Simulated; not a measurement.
Rows from a G0W0 calculation on SnS2/ZrS2 (heterobilayer) (G0W0 on PBE, plane waves, PAW; PAW set soft_1; 6×6×1 mesh, 697 empty bands, screening to 75 eV, PAW set soft_1 files), in eV. Spin-orbit coupling is left out.

| row | Σx | Σc | Vxc | Z |
| --- | --- | --- | --- | --- |
| A | -10.61 | -3.34 | -14.54 | 0.75 |
| B | -10.14 | -3.75 | -14.49 | 0.74 |
| C | -18.17 | 2.07 | -15.66 | 0.72 |
| D | -18.10 | 1.81 | -15.89 | 0.73 |
| E | -10.40 | -4.77 | -15.94 | 0.73 |
| F | -18.02 | 2.36 | -15.15 | 0.71 |

Which rows are filled states and which are empty ones, and how can one tell?

Filled: C, D and F. Empty: A, B and E. The sign of Σc tells: for a filled state bare exchange, which holds its interaction with itself, lies below Vxc (Σx − Vxc is -2.2 eV or lower here) and screening gives part back as a positive Σc. For an empty state Σx lies above Vxc (+3.9 eV or more) and the Coulomb hole leaves Σc negative.

Run time: 17 min on 4 threads of Arm Neoverse V1, shared host (G0W0, PBE, ZrSnS4, 6 atoms, k-mesh 6×6×1, cutoff 420 eV, 697 empty bands, screening cutoff 75 eV, contour deformation).

[Runs of the session that timed out or met a known fault of the program may be left out.]

[Cells called generated may have been cut or substituted from an entry of the Crystallography Open Database or the Materials Project.]

[Hosts, paths, dates, database ids (printed as entryN), source tags and the programs' standing remarks are cut or masked in the printed files.]
